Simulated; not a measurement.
# Pb on Ta(110), ontop start, 2x2 cell: photoemission fingerprints

Wanted: core-level shifts and unfolded surface bands for Pb on Ta(110), ontop start, 2x2 cell.

Program: an electronic-structure code. Level of theory: DFT, PBE, plane-wave PAW, default files, scalar-relativistic. Results are calculated unless marked as measured.

This is a report of a sequence of runs, with most program output left out.

## Step 1: Starting point

The cell holds 4 atoms: 4 Ta. Cell: a = 3.310 Å, b = 2.867 Å, c = 22.022 Å, α = 90.0°, β = 90.0°, γ = 54.7°. It derives from Ta. Vacuum lies along c.

## Step 2: The clean face

The clean face is the reference for what the added atoms change.

Contents of input.yaml:

```yaml
crystal:
  lattice:
    - [3.31, 0.0, 0.0]
    - [1.655, 2.3405234457, 0.0]
    - [0.0, 0.0, 22.0215703372]
  atoms:
    - { symbol: Ta, position: [0.0, 0.0, 0.659424833] }
    - { symbol: Ta, position: [0.5, 0.0, 0.553141611] }
    - { symbol: Ta, position: [0.0, 0.0, 0.446858389] }
    - { symbol: Ta, position: [0.5, 0.0, 0.340575167] }
kpoints:
  mp_grid: { grid: [16, 16, 1] }
scf:
  occupations: { method: fermi_dirac, width: 0.05 }
  n_extra_bands: 12
hamiltonian:
  xc: pbe
  pseudopotentials: { kind: paw }
output:
  forces: true
  write_potential: true
  volumetric_format: []
  dos:
    projected: true
    de: 0.05
    e_range: [-30, 12]
    method: { smearing: { sigma: 0.1, scheme: gaussian } }
efield:
  axis: 3
  dipole_correction: true
relax:
  f_tol: 0.03
  max_steps: 50
  constraints: [{ sites: [2, 3] }]
```

Started as:

```console
$ dft run input.yaml --threads 8 --pin off --max-ram 20480MiB --backend cpu --events-out ev --progress --plain --runs-dir out
```

Run time: 16 s. Hardware: 8 threads of Arm Neoverse V1, shared host; peak memory 0.86 GiB.

Relaxation path:

| step | energy less that of the first step (eV) | largest force component (eV/Å) |
| --- | --- | --- |
| 1 | 0.0000 | 0.4476 |
| 2 | 0.0219 | 0.8236 |
| 3 | -0.0223 | 0.0203 |

Relaxation step 2 was tried and not accepted.

Forces are held to the 4 operations that the run works with; a distortion that breaks them can't arise in this run.

The atoms that moved most (Å):

| atom | dx | dy | dz | length |
| --- | --- | --- | --- | --- |
| Ta1 | 0.000 | 0.000 | -0.096 | 0.096 |

Final coordinates:

```xyz
4
Lattice="3.3100 0.0000 0.0000 1.6550 2.3405 0.0000 0.0000 0.0000 22.0216" Properties=species:S:1:pos:R:3
Ta    0.0000    0.0000   14.4260
Ta    1.6550    0.0000   12.1827
Ta    0.0000    0.0000    9.8405
Ta    1.6550    0.0000    7.5000
```

This step gave:

- free energy: -39726.7243 eV
- energy at zero smearing: -39726.7029 eV
- smearing term TS: 0.04288 eV
- Fermi energy: 5.290 eV
- symmetry operations: 4
- zero of energy: Fermi level
- share of occupied states in no projected shell: 0.018 of the occupied states in the window
- DOS at the Fermi level: 5.109 states/eV/cell
- work function, upper face: 4.795 eV
- work function, lower face: 4.861 eV

This run's widths, added to any smearing of the DOS itself: Gaussian 0.1 eV, Lorentzian 0.05 eV. Intensity against binding energy, zero at the Fermi level; values in % of the maximum within 13 eV:

| binding energy (eV) | 21.2 eV | 40.8 eV | 1486.7 eV | 5414.7 eV |
| --- | --- | --- | --- | --- |
| -1.0 | 0.445 | 0.457 | 0.452 | 0.467 |
| -0.5 | 1.04 | 1.07 | 1.05 | 1.09 |
| 0.0 | 32.9 | 33.8 | 33.6 | 35.1 |
| 0.5 | 73.9 | 77.0 | 74.7 | 77.2 |
| 1.0 | 81.5 | 83.2 | 81.8 | 82.7 |
| 1.5 | 89.5 | 89.9 | 89.3 | 89.2 |
| 2.0 | 23.4 | 24.1 | 23.3 | 23.5 |
| 2.5 | 35.0 | 35.3 | 35.8 | 37.1 |
| 3.0 | 47.4 | 47.9 | 49.1 | 52.1 |
| 3.5 | 27.8 | 28.4 | 29.9 | 33.6 |
| 4.0 | 22.1 | 22.0 | 24.6 | 28.8 |
| 4.5 | 6.37 | 6.49 | 8.69 | 12.5 |
| 5.0 | 2.67 | 2.77 | 4.72 | 8.06 |
| 5.5 | 0.935 | 0.975 | 2.35 | 4.63 |
| 6.0 | 0.543 | 0.586 | 1.80 | 3.82 |
| 6.5 | 0.252 | 0.279 | 1.18 | 2.68 |
| 7.0 | 0.127 | 0.148 | 0.926 | 2.21 |
| 7.5 | 0.0720 | 0.0798 | 0.352 | 0.799 |
| 8.0 | 0.0520 | 0.0531 | 0.0652 | 0.0866 |
| 8.5 | 0.0433 | 0.0442 | 0.0503 | 0.0618 |
| 9.0 | 0.0368 | 0.0375 | 0.0415 | 0.0494 |

The planar mean, electrostatic potential oscillates, so the rows of the table below give means over windows of 1 Å about each position, cut where the curve ends. Its maxima inside the range that stand out by 2 % of the span (Å: eV): 8.7: -1.26, 11.0: -1.24, 13.4: -2.26. Its minima: 7.5: -19.7, 9.8: -19.5, 12.2: -19.5, 14.4: -19.6.

From the Fermi level. Table of planar mean, electrostatic potential by z; means over each step:

| z (Å) | planar mean, electrostatic potential (eV) |
| --- | --- |
| 0 | 4.84 |
| 1 | 4.86 |
| 2 | 4.86 |
| 3 | 4.86 |
| 4 | 4.83 |
| 5 | 4.58 |
| 6 | 2.14 |
| 7 | -11.7 |
| 8 | -11.5 |
| 9 | -5.89 |
| 10 | -15.8 |
| 11 | -3.65 |
| 12 | -15.6 |
| 13 | -6.60 |
| 14 | -12.8 |
| 15 | -10.4 |
| 16 | 2.50 |
| 17 | 4.56 |
| 18 | 4.77 |
| 19 | 4.79 |
| 20 | 4.79 |
| 21 | 4.80 |

Recipe: projected DOS times atomic cross section and asymmetry factor (linear light, 0° from the polarisation), occupied states only, Fermi edge at 20 K, a Lorentzian width of 0.05 eV growing by 0 eV per eV of binding energy, and a resolution of 0.1 eV. Each atom is damped by exp[−depth/(λ cos θ)], θ = 30° from the normal, λ from the universal curve. The files freeze Ta 4f, so the spectra stop above those lines. Curves are cut 10 eV under the photon energy, above any shell that the free atom's threshold puts out of reach, or at the lower edge of the window: 9.2 eV at 21.2 eV, 9.2 eV at 40.8 eV, 9.2 eV at 1486.7 eV and 9.2 eV at 5414.7 eV. Matrix elements of the solid and inelastic losses aren't modelled, nor non-dipole terms, which matter above 3 keV.

How the area divides among the shells (%):

| shell | 21.2 eV | 40.8 eV | 1486.7 eV | 5414.7 eV |
| --- | --- | --- | --- | --- |
| Ta 6s | 0.0 | 0.2 | 4.8 | 11.6 |
| Ta 5d | 99.6 | 99.7 | 94.9 | 87.8 |

At the Fermi level the DOS is 5.11 states/eV a cell, and on the broadened curves Ta 5d holds 84 % of the total there.

## Step 3: Relaxation

System of this step: Ta16Pb. The cell holds 17 atoms: 1 Pb and 16 Ta. Its edges and angles: a = 6.620 Å, b = 5.733 Å, c = 24.672 Å, α = 90.0°, β = 90.0°, γ = 54.7°. It derives from Ta. How the cell was made: adsorbate; added: Pb; site: ontop; coverage 0.25 monolayer; cell: 2x2; on one face. Regions: ad, 1 atom (1 Pb); L1, 4 atoms (4 Ta); L2, 4 atoms (4 Ta); L3, 4 atoms (4 Ta); rest, 4 atoms (4 Ta). Vacuum lies along c.

Levels and vacuum steps follow bond lengths, so the atoms are relaxed first. 8 atoms are held to stand for the bulk. A dipole correction cancels the field between unlike faces.

Contents of input.yaml:

```yaml
crystal:
  lattice:
    - [6.62, 0.0, 0.0]
    - [3.31, 4.6810468915, 0.0]
    - [0.0, 0.0, 24.6715703372]
  atoms:
    - { symbol: Pb, position: [0.001355195, 0.0, 0.696006379] }
    - { symbol: Ta, position: [0.0, 0.0, 0.5885953] }
    - { symbol: Ta, position: [0.5, 0.0, 0.5885953] }
    - { symbol: Ta, position: [0.0, 0.5, 0.5885953] }
    - { symbol: Ta, position: [0.5, 0.5, 0.5885953] }
    - { symbol: Ta, position: [0.75, 0.5, 0.493728073] }
    - { symbol: Ta, position: [0.25, 0.5, 0.493728073] }
    - { symbol: Ta, position: [0.75, 0.0, 0.493728073] }
    - { symbol: Ta, position: [0.25, 0.0, 0.493728073] }
    - { symbol: Ta, position: [0.0, 0.0, 0.398860847] }
    - { symbol: Ta, position: [0.5, 0.0, 0.398860847] }
    - { symbol: Ta, position: [0.0, 0.5, 0.398860847] }
    - { symbol: Ta, position: [0.5, 0.5, 0.398860847] }
    - { symbol: Ta, position: [0.75, 0.5, 0.303993621] }
    - { symbol: Ta, position: [0.25, 0.5, 0.303993621] }
    - { symbol: Ta, position: [0.75, 0.0, 0.303993621] }
    - { symbol: Ta, position: [0.25, 0.0, 0.303993621] }
kpoints:
  mp_grid: { grid: [6, 6, 1] }
scf:
  occupations: { method: fermi_dirac, width: 0.05 }
  n_extra_bands: 14
hamiltonian:
  xc: pbe
  pseudopotentials: { kind: paw }
output:
  forces: true
  write_potential: true
  volumetric_format: []
efield:
  axis: 3
  dipole_correction: true
relax:
  f_tol: 0.03
  max_steps: 45
  constraints: [{ sites: [9, 10, 11, 12, 13, 14, 15, 16] }]
```

It took 4.3 min on 8 threads; peak memory 3.8 GiB; 33 min of CPU time.

Step by step:

| step | energy less that of the first step (eV) | largest force component (eV/Å) |
| --- | --- | --- |
| 1 | 0.0000 | 2.3565 |
| 2 | -0.1702 | 0.5463 |
| 3 | -0.1899 | 0.1188 |
| 4 | -0.1957 | 0.0565 |
| 5 | -0.2103 | 0.0865 |
| 6 | -0.2224 | 0.1173 |
| 7 | -0.2405 | 0.1530 |
| 8 | -0.2827 | 0.2000 |
| 9 | -0.3142 | 0.2320 |
| 10 | -0.3469 | 0.2422 |
| 11 | -0.3784 | 0.2366 |
| 12 | -0.4271 | 0.1570 |
| 13 | -0.4478 | 0.0312 |
| 14 | -0.4487 | 0.0097 |

The run keeps the 2 symmetry operations that it works with, so distortions that break them were not tested.

The atoms that moved most (Å):

| atom | dx | dy | dz | length |
| --- | --- | --- | --- | --- |
| Pb1 | 1.642 | 0.000 | -0.258 | 1.663 |
| Ta2 | -0.079 | 0.000 | -0.082 | 0.114 |
| Ta3 | 0.075 | 0.000 | -0.082 | 0.111 |
| Ta4 | -0.002 | -0.090 | -0.049 | 0.103 |
| Ta5 | -0.002 | 0.090 | -0.049 | 0.103 |
| Ta8 | -0.001 | 0.000 | -0.026 | 0.026 |
| Ta9 | 0.000 | 0.000 | 0.026 | 0.026 |

Numbers from this step:

```yaml
free_energy: -170814.0233 eV
energy_at_zero_smearing: -170813.9291 eV
smearing_term_ts: 0.1885 eV
fermi_energy: 4.925 eV
symmetry_operations: 2
work_function_upper_face: 4.382 eV
work_function_lower_face: 4.825 eV
```

The relaxation ends 26 meV an atom lower, with a largest force component of 0.0097 eV/Å on the free atoms. Between step 2 and this run (17 atoms) the value for the work function, upper face moves from 4.79 eV to 4.38 eV (-9 %).

## Step 4: Bands by layer

This is the main run. States are solved along the surface zone's path and weighed by where they lie along the normal, since photoemission sees the top layers. The cell holds 4 small cells, so the bands are unfolded.

Contents of input.yaml:

```yaml
crystal:
  lattice:
    - [6.62, 0.0, 0.0]
    - [3.31, 4.6810468915, 0.0]
    - [0.0, 0.0, 24.6715703372]
  atoms:
    - { symbol: Pb, position: [0.2494575579, 0.0, 0.6855533342] }
    - { symbol: Ta, position: [-0.0118609222, 0.0, 0.5852569091] }
    - { symbol: Ta, position: [0.5113678628, 0.0, 0.5852876407] }
    - { symbol: Ta, position: [0.009418055, 0.4806821977, 0.5866268821] }
    - { symbol: Ta, position: [0.4901002527, 0.5193178023, 0.5866268821] }
    - { symbol: Ta, position: [0.7498773474, 0.5000210263, 0.4936288844] }
    - { symbol: Ta, position: [0.2498983738, 0.4999789737, 0.4936288844] }
    - { symbol: Ta, position: [0.7498347368, 0.0, 0.4926738153] }
    - { symbol: Ta, position: [0.2499258055, 0.0, 0.4947679128] }
    - { symbol: Ta, position: [0.0, 0.0, 0.398860847] }
    - { symbol: Ta, position: [0.5, 0.0, 0.398860847] }
    - { symbol: Ta, position: [0.0, 0.5, 0.398860847] }
    - { symbol: Ta, position: [0.5, 0.5, 0.398860847] }
    - { symbol: Ta, position: [0.75, 0.5, 0.303993621] }
    - { symbol: Ta, position: [0.25, 0.5, 0.303993621] }
    - { symbol: Ta, position: [0.75, 0.0, 0.303993621] }
    - { symbol: Ta, position: [0.25, 0.0, 0.303993621] }
kpoints:
  mp_grid: { grid: [8, 8, 1] }
scf:
  occupations: { method: fermi_dirac, width: 0.05 }
  n_extra_bands: 21
hamiltonian:
  xc: pbe
  pseudopotentials: { kind: paw }
output:
  forces: true
  write_potential: true
  volumetric_format: []
  dos:
    projected:
      site_lists:
        adsorbate: [0]
        layer_1: [1, 2, 3, 4]
        layer_2: [5, 6, 7, 8]
        layer_3: [9, 10, 11, 12]
        other_layers: [13, 14, 15, 16]
    de: 0.05
    e_range: [-30, 12]
    method: { smearing: { sigma: 0.15, scheme: gaussian } }
  eigenstates:
    kpoints:
      - [0.0, 0.0, 0.0]
      - [-0.125, 0.0, 0.0]
      - [-0.25, 0.0, 0.0]
      - [-0.375, 0.0, 0.0]
      - [0.5, 0.0, 0.0]
      - [0.375, 0.0, 0.0]
      # [... 20 more points ...]
      - [-0.14285714, 0.14285714, 0.0]
      - [-0.07142857, 0.07142857, 0.0]
    e_range: [-8.0, 4.0]
    unfold:
      supercell_matrix: [[2, 0, 0], [0, 2, 0], [0, 0, 1]]
      layers:
        axis: 3
        edges: [0.141864, 0.357699, 0.445309, 0.544238, 0.636089, 0.847682]
efield:
  axis: 3
  dipole_correction: true
```

It took 2.4 min on 8 threads; peak memory 5.6 GiB; 19 min of CPU time.

Numbers from this step:

- free energy: -170814.0273 eV
- energy at zero smearing: -170813.9297 eV
- smearing term TS: 0.1952 eV
- Fermi energy: 4.923 eV
- share of occupied states in no projected shell: 0.0155 of the occupied states in the window
- DOS at the Fermi level: 23.31 states/eV/cell
- work function, upper face: 4.380 eV
- work function, lower face: 4.829 eV

A(k,E), total over k along the path and E. Zero: Fermi level.

Values in eV⁻¹, 12 rows by 16 columns, each cell a mean:
```
0.71 0.94 1.07 1.00 3.19 2.16 1.94 0.64 1.10 0.97 1.15 2.28 1.58 1.06 1.05 0.96
1.70 0.70 2.10 3.10 3.42 1.87 1.21 1.52 0.77 2.42 3.00 1.76 1.20 1.75 1.52 1.80
1.93 2.05 3.44 3.77 4.20 2.05 1.47 2.07 2.19 3.55 3.89 3.95 2.33 1.99 2.46 1.95
2.00 4.34 3.27 2.52 2.71 1.90 1.56 2.24 4.53 3.03 2.62 3.31 2.84 2.38 3.17 2.08
3.42 2.44 1.67 1.43 1.01 1.61 1.59 3.34 2.18 1.61 1.34 1.50 3.33 3.36 3.08 3.27
0.67 0.79 0.33 0.26 0.49 1.87 1.24 0.70 0.71 0.31 0.26 0.70 2.08 3.56 2.65 0.88
1.82 1.35 0.59 0.21 1.03 2.43 3.06 1.72 1.26 0.43 0.24 1.06 1.76 1.38 1.62 2.06
2.06 1.13 1.20 0.85 1.18 1.12 1.85 2.01 0.99 1.15 0.95 1.03 0.95 0.22 0.39 1.81
0.47 1.13 0.81 1.27 0.79 0.57 0.29 0.56 1.10 0.92 1.17 0.85 0.40 0.10 0.11 0.29
0.12 0.55 0.84 0.69 0.79 0.19 0.10 0.13 0.68 0.82 0.72 0.77 0.09 0.06 0.06 0.10
0.07 0.12 0.76 0.66 0.55 0.06 0.06 0.07 0.29 0.71 0.70 0.49 0.05 0.04 0.04 0.06
0.05 0.05 0.43 0.87 0.15 0.04 0.05 0.05 0.06 0.58 0.77 0.13 0.03 0.03 0.03 0.05
```
Columns: k along the path (Å⁻¹) from 0 to 5.89 (not evenly spaced); rows upwards: E (eV) from -7.7 to 2.13.

A(k,E), top over k along the path and E. Zero: Fermi level.

Ten even steps from '_' (0.001 eV⁻¹) to '@' (0.334 eV⁻¹), each cell a mean:
```
----::--::......::::--====----::--........::::::--::::::----
--====----::::..::::::::----==------::::..--::--::::..--==--
**++--::::====::::--..::==**==--::--====----====--::::==++**
@@**==----==++==--::::==%%%%++------==++--------------==**@@
**++--::==**####--::--++==**++::::==**##**--==--==**++++****
%%**==--++%%@@%%++--==++++%%**==--**@@@@##==----======++##%%
==**######++--++**--====--++**####**==--++++--==++====++++==
--==**++==--::--++++**==::--++**++==::::--++==------====----
::--====--::::::::**--....::--====--::::::--====--::--::::::
____......______::--::________......______::----::::::..____
________..______........__________________..............____
__..____________....________..____________......______....__
........________..________........________..__..__________..
______________________________..____________________________
____________________________________________________________
____________________________________________________________
____________________________________________________________
____________________________________________________________
____________________________________________________________
____________________________________________________________
____________________________________..______________________
____________..______________________________________________
```
Columns: k along the path (Å⁻¹) from 0 to 5.89 (not evenly spaced); rows upwards: E (eV) from -7.7 to 2.13.

A(k,E), middle over k along the path and E. Zero: Fermi level.

Ten even steps from '0' (0.01 eV⁻¹) to '9' (1.38 eV⁻¹), each cell a mean:
```
000111136332200011112421211110
100122224311110012222211210211
210035664511121013666211111112
221137997321221014897212211122
232366569311123246557854211232
446864344521245785434763221444
237642244342224863223455334542
577543322234467654333444445665
753322210311264332221134557667
111000000221111100000035589311
011100000332201100000123798310
122200001465322220000124843622
222220002137622221000213200342
541121021124553112112112000146
353013320222245201332121000013
012101111110001210110110000000
001110001200000210000210000000
000211011000000121001100000000
000111112000000011111200000000
000010011000000011001000000000
000012110000000001221000000000
000001100000000000110000000000
```
Columns: k along the path (Å⁻¹) from 0 to 5.89 (not evenly spaced); rows upwards: E (eV) from -7.7 to 2.13.

A(k,E), bottom over k along the path and E. Zero: Fermi level.

Values in eV⁻¹, 12 rows by 16 columns, each cell a mean:
```
0.23 0.35 0.29 0.27 0.96 0.70 0.74 0.18 0.41 0.25 0.32 0.76 0.73 0.31 0.33 0.37
0.55 0.15 0.51 0.60 0.98 0.70 0.39 0.49 0.17 0.56 0.60 0.48 0.29 0.82 0.64 0.63
0.48 0.61 0.99 1.14 1.26 0.75 0.39 0.55 0.63 1.03 1.17 1.13 0.66 0.75 0.94 0.46
0.47 1.25 1.12 0.98 0.81 0.41 0.36 0.54 1.35 1.07 0.98 1.01 0.81 0.66 0.89 0.47
0.84 0.54 0.35 0.31 0.21 0.42 0.34 0.81 0.46 0.34 0.29 0.33 1.10 0.92 0.67 0.79
0.19 0.19 0.07 0.06 0.10 0.54 0.40 0.20 0.17 0.07 0.06 0.14 0.39 0.72 0.64 0.27
0.65 0.39 0.11 0.04 0.23 0.55 0.86 0.60 0.33 0.08 0.05 0.25 0.38 0.24 0.31 0.68
0.39 0.32 0.29 0.15 0.33 0.26 0.32 0.41 0.31 0.25 0.18 0.30 0.21 0.04 0.07 0.30
0.08 0.28 0.26 0.36 0.25 0.11 0.05 0.09 0.30 0.29 0.33 0.27 0.07 0.02 0.02 0.05
0.02 0.10 0.30 0.25 0.23 0.04 0.02 0.02 0.15 0.30 0.27 0.20 0.02 0.01 0.01 0.02
0.01 0.02 0.18 0.23 0.12 0.01 0.01 0.01 0.06 0.19 0.23 0.10 0.01 0.01 0.01 0.01
0.01 0.01 0.09 0.20 0.03 0.01 0.01 0.01 0.01 0.13 0.17 0.03 0.01 0.01 0.01 0.01
```
Columns: k along the path (Å⁻¹) from 0 to 5.89 (not evenly spaced); rows upwards: E (eV) from -7.7 to 2.13.

Peaks of A(k,E) at the labelled points: for each region the eleven nearest the zero at most, each over 6 % of that point's highest, less those above the energy where the solved bands run out; weight and spread sum the levels within three half widths or 0.3 eV, so near peaks share levels. Peaks of the spectral function, the first 40 of 141 rows:

| point | weight on | E (eV) | A (1/eV) | weight near the peak | rms spread of levels (eV) |
| --- | --- | --- | --- | --- | --- |
| (½,0) | total | -4.08 | 3.409 | 2.017 | 0.063 |
| (½,0) | total | -3.3 | 3.315 | 1.993 | 0.049 |
| (½,0) | total | -1.46 | 6.095 | 3.993 | 0.077 |
| (½,0) | total | -0.24 | 2.729 | 2.062 | 0.164 |
| (½,0) | total | 0.72 | 1.934 | 2.042 | 0.284 |
| (½,0) | total | 1.26 | 2.197 | 2.24 | 0.272 |
| (½,0) | top | -7.34 | 0.037 | 0.022 | 0 |
| (½,0) | top | -6.16 | 0.034 | 0.019 | 0 |
| (½,0) | top | -4.06 | 0.032 | 0.019 | 0.211 |
| (½,0) | top | -3.32 | 0.062 | 0.037 | 0.07 |
| (½,0) | top | -1.46 | 0.133 | 0.095 | 0.218 |
| (½,0) | top | -0.4 | 0.338 | 0.284 | 0.199 |
| (½,0) | top | 0.68 | 0.412 | 0.35 | 0.228 |
| (½,0) | top | 1.88 | 0.136 | 0.093 | 0.254 |
| (½,0) | middle | -4.08 | 1.281 | 0.784 | 0.032 |
| (½,0) | middle | -3.3 | 0.522 | 0.276 | 0.046 |
| (½,0) | middle | -1.48 | 1.645 | 1.072 | 0.07 |
| (½,0) | middle | -0.24 | 0.664 | 0.509 | 0.166 |
| (½,0) | middle | 0.68 | 0.349 | 0.245 | 0.224 |
| (½,0) | middle | 1.32 | 0.378 | 0.321 | 0.292 |
| (½,0) | bottom | -4.06 | 0.523 | 0.279 | 0.066 |
| (½,0) | bottom | -3.26 | 1.275 | 0.788 | 0.034 |
| (½,0) | bottom | -1.42 | 1.516 | 0.981 | 0.055 |
| (½,0) | bottom | -0.22 | 0.58 | 0.411 | 0.156 |
| (½,0) | bottom | 0.72 | 0.443 | 0.577 | 0.306 |
| (½,0) | bottom | 1.32 | 1.026 | 0.722 | 0.177 |
| Γ | total | -7.34 | 1.554 | 0.93 | 0 |
| Γ | total | -6.16 | 1.607 | 0.936 | 0 |
| Γ | total | -4.92 | 1.834 | 1.943 | 0.245 |
| Γ | total | -4.44 | 1.865 | 1.963 | 0.251 |
| Γ | total | -1.46 | 2.229 | 2.081 | 0.216 |
| Γ | total | -1.06 | 2.33 | 2.081 | 0.216 |
| Γ | total | -0.32 | 4.075 | 2.93 | 0.138 |
| Γ | total | 0.42 | 4.722 | 4.027 | 0.25 |
| Γ | total | 1.1 | 3.156 | 3.082 | 0.279 |
| Γ | top | -7.34 | 0.07 | 0.042 | 0 |
| Γ | top | -6.18 | 0.047 | 0.027 | 0 |
| Γ | top | -4.92 | 0.034 | 0.024 | 0.213 |
| Γ | top | -3.2 | 0.029 | 0.017 | 0.158 |
| Γ | top | -1.52 | 0.124 | 0.07 | 0.083 |

(Part 1 of 2 ends here.)

[Logs are printed without paths, hosts, clocks, repeated set-up lines and the standing remarks that a program may print on its own settings, such as how far it seeks lower states.]

[Hosts, paths, dates, database ids (printed as entryN), source tags and the programs' standing remarks are cut or masked in the printed files.]

[Maps of the electrostatic potential energy from the program leave out the sawtooth potential of an applied field or a dipole correction, so their vacuum need not be flat; work functions include it.]
